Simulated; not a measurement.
# 1T-SnS2 monolayer in a perpendicular field

Aim: how the 1T-SnS2 monolayer screens a field along its normal, and what the field does to its bands. A positive field points along +c.

Method: plane-wave DFT, PBE-D3(BJ), built-in PAW.

Most raw output is cut from this account.

**1. Set-up**

The cell holds 3 atoms: 2 S and 1 Sn. Cell: a = 3.700 Å, b = 3.700 Å, c = 34.615 Å, α = 90.0°, β = 90.0°, γ = 120.0°. Vacuum lies along c.

**2. Relaxation**

The starting cell is a guess, so the in-plane lattice and the atoms are relaxed first, with the slab cut off from its images along the normal.

input.yaml

```yaml
crystal:
  lattice:
    - [3.7, 0.0, 0.0]
    - [-1.85, 3.204293994, 0.0]
    - [0.0, 0.0, 34.6151668408]
  atoms:
    - { symbol: S, position: [0.6666666667, 0.3333333333, 0.4737807585] }
    - { symbol: Sn, position: [0.0, 0.0, 0.5] }
    - { symbol: S, position: [0.3333333333, 0.6666666667, 0.5262192415] }
  periodic: [true, true, false]
kpoints:
  mp_grid: { grid: [12, 12, 1] }
hamiltonian:
  xc: pbe
  dispersion: d3bj
scf:
  occupations: { method: fermi_dirac, width: 0.05 }
  convergence: { dr2_threshold: 1.0e-09 }
relax:
  f_tol: 0.004
  max_steps: 90
  cell: {}
output:
  write_potential: true
  write_density: true
  volumetric_format: npy
```

Started as:

```bash
$ dft run input.yaml --threads 2 --pin off --max-ram 3072MiB --backend cpu --events-out ev --progress --plain --runs-dir out
```

Elapsed: 11 s, on 2 threads of AMD EPYC 9R45, shared host; peak memory 0.68 GiB.

Step by step:

```csv
step,energy less that of the first step (eV),largest force component (eV/Å),volume (Å³)
1,0.0000,6.1597,410.39
2,-2.1854,3.7687,419.09
3,-3.2549,1.7285,418.51
4,-3.5530,0.1748,406.72
5,-3.5569,0.0251,405.41
6,-3.5578,0.0081,403.48
7,-3.5579,0.0014,402.82
8*,-3.5576,0.0011,402.82
```

Relaxation steps marked * repeat the geometry before them on a plane-wave basis chosen anew for their cell, so energy and pressure can jump there.

Forces are held to the 12 operations that the run works with; a distortion that breaks them can't arise in this run.

```
cell as run  before  after  change
      a (Å)   3.700  3.666  -0.9 %
      b (Å)   3.700  3.666  -0.9 %
```

The atoms that moved most (Å, along periodic axes as changes of fractional coordinates times the final cell, across vacuum about the mean position):

| atom | dx | dy | dz | length |
| --- | --- | --- | --- | --- |
| S1 | 0.000 | 0.000 | -0.576 | 0.576 |
| S3 | 0.000 | 0.000 | 0.576 | 0.576 |

The relaxed structure:

```cif
data_structure
_symmetry_space_group_name_H-M 'P 1'
_symmetry_Int_Tables_number 1
_cell_length_a 3.6657
_cell_length_b 3.6657
_cell_length_c 34.6152
_cell_angle_alpha 90.000
_cell_angle_beta 90.000
_cell_angle_gamma 120.000
_cell_volume 402.82
loop_
_atom_site_label
_atom_site_type_symbol
_atom_site_fract_x
_atom_site_fract_y
_atom_site_fract_z
_atom_site_occupancy
S1 S 0.66667 0.33333 0.45713 1
Sn2 Sn 0.00000 0.00000 0.50000 1
S3 S 0.33333 0.66667 0.54287 1
```

The lattice constant a goes from 3.700 to 3.666 Å.

**3. Atoms held, field 0**

A sawtooth potential applies the field, turning back in the middle of the vacuum. With the dipole correction the typed value is the field outside the slab. The induced dipole is small, so the SCF threshold is tight.

The cell differs from the one that the last finished run ended in (c 34.615 → 20.968 Å).

input.yaml

```yaml
crystal:
  lattice:
    - [3.6657057189, 0.0, 0.0]
    - [-1.8328528594, 3.1745942753, 0.0]
    - [0.0, 0.0, 20.9675605438]
  atoms:
    - { symbol: S, position: [0.6666666667, 0.3333333333, 0.4292344825] }
    - { symbol: Sn, position: [0.0, 0.0, 0.5] }
    - { symbol: S, position: [0.3333333333, 0.6666666667, 0.5707655175] }
kpoints:
  mp_grid: { grid: [18, 18, 1] }
  band_path:
    path: [[0, 0, 0], [0.5, 0, 0], [0.33333333, 0.33333333, 0], [0, 0, 0]]
    npoints: 16
hamiltonian:
  xc: pbe
  dispersion: d3bj
scf:
  occupations: { method: fermi_dirac, width: 0.02585 }
  convergence: { dr2_threshold: 1.0e-10 }
efield:
  axis: 3
  dipole_correction: true
  ramp_position: 0.97
  ramp_width: 0.06
  amplitude: 0
output:
  dos: { projected: true, e_range: [-6, 5] }
  write_potential: true
  write_density: true
  volumetric_format: npy
  elf: true
```

Wall time 3.8 s (2 threads); peak memory 0.56 GiB.

Numbers from this step:

```
gap on the k-mesh                  : 1.576 eV
dipole along the normal            : -4.17e-7 e·Å
gap along the path                 : 1.572 eV
smallest direct gap along the path : 1.832 eV
ionisation energy, upper face      : 6.768 eV
electron affinity, upper face      : 5.196 eV
gap, the smaller of path and mesh  : 1.572 eV
```

Running mean over a fixed 2.8 Å (it still follows the layers) of the planar mean; the ramp of the sawtooth is left out. The electron's electrostatic potential energy less the Fermi level by z:

```
z (Å)  electron's electrostatic potential energy less the Fermi level (eV)
  3.0                                                                 5.97
  3.5                                                                 5.97
  4.0                                                                 5.97
  4.5                                                                 5.97
  5.0                                                                 5.96
  5.5                                                                 5.96
  6.0                                                                 5.94
  6.5                                                                 5.82
  7.0                                                                 5.29
  7.5                                                                 3.73
  8.0                                                                 1.70
  8.5                                                               -0.302
  9.0                                                                -1.92
  9.5                                                                -3.17
 10.0                                                                -4.09
 10.5                                                                -4.29
 11.0                                                                -4.06
 11.5                                                                -3.09
 12.0                                                                -1.83
 12.5                                                               -0.179
 13.0                                                                 1.84
 13.5                                                                 3.85
 14.0                                                                 5.35
 14.5                                                                 5.84
 15.0                                                                 5.94
 15.5                                                                 5.96
 16.0                                                                 5.96
 16.5                                                                 5.97
 17.0                                                                 5.97
 17.5                                                                 5.97
 18.0                                                                 5.97
```

The density of states has structure finer than the step of the table below, so its rows give means over 0.25 eV, whole bins alone (the curve runs from -6 to 2.74 eV). Peaks (eV: height): -5.720: 2.25, -2.830: 5.12, -1.590: 7.95, -1.310: 16.3, -1.120: 9.71, 1.860: 3.27.

Density of states against energy, zero at the Fermi level of the run, which the smearing sets inside the gap; means over each step:

energy (eV), density of states (states/eV a cell) and a bar:
```
    -5.75        0.9 #####
    -5.50        0.0 
    -5.25        0.0 
    -5.00        1.2 ######
    -4.75        1.8 #########
    -4.50        1.7 ########
    -4.25        1.2 ######
    -4.00        1.3 ######
    -3.75        1.5 ########
    -3.50        1.8 #########
    -3.25        2.0 ##########
    -3.00        2.9 ###############
    -2.75        2.7 #############
    -2.50        1.5 #######
    -2.25        1.2 ######
    -2.00        1.0 #####
    -1.75        2.7 #############
    -1.50        4.8 ########################
    -1.25        6.1 ##############################
    -1.00        3.9 ###################
    -0.75        0.6 ###
    -0.50        0.0 
    -0.25        0.0 
     0.00        0.0 
     0.25        0.0 
     0.50        0.0 
     0.75        0.2 #
     1.00        0.7 ####
     1.25        0.9 ####
     1.50        1.1 ######
     1.75        2.2 ###########
     2.00        1.8 #########
     2.25        0.7 ####
     2.50        0.0
```

Projected DOS per atom over height of the atomic layer and energy from the Fermi level. Layers: S Sn S from below.

Values in states/eV, 22 rows by 3 columns, each cell a mean:
```
0.00 0.00 0.00
0.39 0.54 0.39
0.62 0.79 0.62
0.27 0.36 0.27
0.17 0.23 0.17
0.00 0.00 0.00
0.00 0.00 0.00
0.00 0.00 0.00
0.12 0.00 0.12
2.19 0.05 2.19
2.40 0.13 2.40
0.92 0.14 0.92
0.47 0.19 0.47
0.87 0.38 0.87
1.11 0.61 1.11
0.67 0.46 0.67
0.52 0.38 0.52
0.43 0.33 0.43
0.62 0.58 0.62
0.31 0.32 0.31
0.00 0.00 0.00
0.31 0.26 0.31
```
Columns: height of the atomic layer (Å) from 9 to 12.0; rows upwards: energy from the Fermi level (eV) from -5.96 to 2.68.

The electronic bands at the labelled points (eV, zero at the Fermi level of the run, which the smearing sets inside the gap):

```csv
point,band 10,band 11,band 12,band 13,band 14,band 15,band 16,band 17
Γ,-1.27,-1.27,-0.89,-0.89,1.63,3.06,4.66,4.66
halfway,-2.50,-2.34,-1.42,-0.87,1.79,4.12,5.39,5.62
M,-3.01,-2.82,-1.31,-1.06,0.77,3.98,5.51,5.54
halfway,-3.81,-3.12,-1.52,-1.27,1.52,4.99,5.38,5.86
K,-4.33,-3.92,-1.45,-1.45,1.86,5.32,5.32,6.74
halfway,-3.45,-2.07,-1.61,-1.14,2.09,4.78,5.13,5.54
Γ,-1.27,-1.27,-0.89,-0.89,1.63,3.06,4.66,4.66
```

ELF in the ca plane at fractional y = 0.000, with atoms of Sn within 0.2 Å of it. It is the smooth field of the valence electrons, not physical close to the nuclei.

Ten even steps from '0' (0.00) to '9' (0.76), each cell a mean:
```
00000000000000000000123100232100000000000000
00000000000000000012333222333210000000000000
00000000000000001346664333356653200000000000
00000000000000013689986423589987420000000000
00000000000000024799997312589998631000000000
00000000000000014789997422589998521000000000
00000000000000002467875323478875310000000000
00000000000000000123443333345432100000000000
00000000000000000001233201232100000000000000
00000000000000000000123000232000000000000000
```
Columns run along c (16.0 Å, from fractional 0.08 to 0.85 of the cell), rows up along a (3.7 Å). Atoms in or near the plane, at fractional coordinates: Sn at (0.50, 0.00).

Valence density in the ca plane at fractional y = 0.000, with atoms of Sn within 0.2 Å of it. It is the smooth field of the valence electrons, not physical close to the nuclei.

Ten steps, logarithmic in the rise over the least value, from '0' (0 e/Å³) to '9' (14 e/Å³), each cell a mean:
```
00000000000000000000124798631000000000000000
00000000000000000000113566421100000000000000
00000000000000000001122233222110000000000000
00000000000000000012222111222210000000000000
00000000000000000012222111222211000000000000
00000000000000000012222111222211000000000000
00000000000000000011222222222110000000000000
00000000000000000001122444321100000000000000
00000000000000000000123687521000000000000000
00000000000000000000124899631000000000000000
```
Columns run along c (16.0 Å, from fractional 0.08 to 0.85 of the cell), rows up along a (3.7 Å). Atoms in or near the plane, at fractional coordinates: Sn at (0.50, 0.00).

Electrostatic potential energy in the ca plane at fractional y = 0.000, with atoms of Sn within 0.2 Å of it. With pseudopotentials it is smooth inside the atoms' cores, unlike the true potential.

Ten even steps from '0' (-17 eV) to '9' (4 eV), each cell a mean:
```
99999999999999999998740699216899999999999999
99999999999999999998861021047899999999999999
99999999999999999998875211467889999999999999
99999999999999999987777666777789999999999999
99999999999999999987667777776679999999999999
99999999999999999987667777776789999999999999
99999999999999999998776544577889999999999999
99999999999999999998863000157899999999999999
99999999999999999999750376027899999999999999
99999999999999999998740899316899999999999999
```
Columns run along c (16.0 Å, from fractional 0.08 to 0.85 of the cell; values clipped at the 3rd and 97th percentile), rows up along a (3.7 Å). Atoms in or near the plane, at fractional coordinates: Sn at (0.50, 0.00).

The gap is 1.57 eV, with the valence edge 6.77 eV and the conduction edge 5.20 eV under the upper vacuum level.

**4. Single point, field 0.1 V/Å**

Edit input.yaml of step 3 so:

```diff
@@ -25,5 +25,4 @@
   ramp_width: 0.06
-  amplitude: 0
+  amplitude: 0.1
 output:
-  dos: { projected: true, e_range: [-6, 5] }
   write_potential: true
@@ -31,2 +30 @@
   volumetric_format: npy
-  elf: true
```

Elapsed: 4.1 s, on 2 threads; peak memory 0.54 GiB.

The dipole is 0.0308 e·Å, and the gap 1.572 eV.

**5. Single point, field -0.1 V/Å**

Edit input.yaml of step 4 so:

```diff
@@ -25,3 +25,3 @@
   ramp_width: 0.06
-  amplitude: 0.1
+  amplitude: -0.1
 output:
```

Elapsed: 4.1 s, on 2 threads; peak memory 0.55 GiB; 8.1 s of CPU time.

The dipole is -0.0308 e·Å, and the gap 1.572 eV.

**6. Response, atoms held**

This step: plane-wave DFT, PBE-D3(BJ), built-in PAW; response to a field along the normal, atoms held.

The dipoles give the slope, and the difference of two potentials shows where the field is screened.

Numbers from this step:

```yaml
equivalent_conductor_thickness_p_eps_0ae: 4.782 Å
distance_between_the_outer_atoms: 2.968 Å
```

Dipole of the cell against applied field:

```csv
applied field (V/Å),dipole of the cell (e·Å)
-0.1000,-0.0308
0.0000,-4.2e-7
0.1000,0.0308
```

Local field over the applied field, running mean. From the potentials at -0.1 and 0.1 V/Å; running mean over 2.5 Å. Local field over applied field against z:

| z (Å) | local field over applied field |
| --- | --- |
| 4.08 | 1.000 |
| 4.51 | 0.999 |
| 4.95 | 0.998 |
| 5.39 | 0.994 |
| 5.82 | 0.984 |
| 6.26 | 0.958 |
| 6.70 | 0.903 |
| 7.13 | 0.803 |
| 7.57 | 0.665 |
| 8.01 | 0.511 |
| 8.45 | 0.354 |
| 8.88 | 0.222 |
| 9.32 | 0.134 |
| 9.76 | 0.0905 |
| 10.19 | 0.0688 |
| 10.78 | 0.0688 |
| 11.21 | 0.0905 |
| 11.65 | 0.134 |
| 12.09 | 0.222 |
| 12.52 | 0.354 |
| 12.96 | 0.511 |
| 13.40 | 0.665 |
| 13.83 | 0.803 |
| 14.27 | 0.903 |
| 14.71 | 0.958 |
| 15.14 | 0.984 |
| 15.58 | 0.994 |
| 16.02 | 0.998 |
| 16.45 | 0.999 |
| 16.89 | 1.000 |

Electrons, planar mean, per unit field. The induced electron density by z:

```csv
z (Å),induced electron density (e/Å³ per V/Å)
4.5,2.7e-6
5.0,9.7e-6
5.5,3.3e-5
6.0,1.1e-4
6.5,3.3e-4
7.0,8.9e-4
7.5,0.00214
8.0,0.00353
8.5,0.00244
9.0,0.00111
9.5,1.9e-4
10.0,-9.9e-4
10.5,3.5e-5
11.0,0.00101
11.5,-3.2e-4
12.0,-0.00113
12.5,-0.00259
13.0,-0.00347
13.5,-0.00204
14.0,-8.4e-4
14.5,-3.0e-4
15.0,-9.9e-5
15.5,-3.1e-5
16.0,-8.9e-6
16.5,-2.5e-6
```

The smaller of the gaps on the path and on the k-mesh, counted as 0 under 0.03 eV. The gap stays at 1.57 eV for applied field from -0.1 to 0.1 V/Å.

By hand: between -0.1 and 0.1 V/Å the dipole changes by 0.06151 e·Å, a slope of 0.3076 e·Å²/V. A perfect conductor of thickness t has p = ε₀AEt, so t = 180.95 × 0.3076 / 11.637 = 4.78 Å (e/ε₀ = 180.95 V·Å, A in Å²).

The induced dipole is that of a conductor 4.78 Å thick.

**7. What came out**

```
gap without field                          : 1.57 eV
ionisation energy, upper face              : 6.77 eV
electron affinity, upper face              : 5.20 eV
equivalent conductor thickness, atoms held : 4.78 Å
```

**Reading.** The induced dipole equals that of a perfect conductor 4.78 Å thick, while the outer atoms lie 2.97 Å apart; an out-of-plane ε follows only once a thickness t is chosen, by 1 − 1/ε = 4.78 Å / t. The gap stays within 0.01 eV of 1.57 eV over the fields run, up to 0.1 V/Å in size. Semilocal functionals give gaps that are too small, and excitons are not included. Spin-orbit coupling is left out, which matters for the bands of elements this heavy.

[Logs are printed without paths, hosts, clocks, repeated set-up lines and the standing remarks that a program may print on its own settings, such as how far it seeks lower states.]

[Hosts, paths, dates, database ids (printed as entryN), source tags and the programs' standing remarks are cut or masked in the printed files.]

[Maps of the electrostatic potential energy from the program leave out the sawtooth potential of an applied field or a dipole correction, so their vacuum need not be flat; planar profiles and work functions include it.]
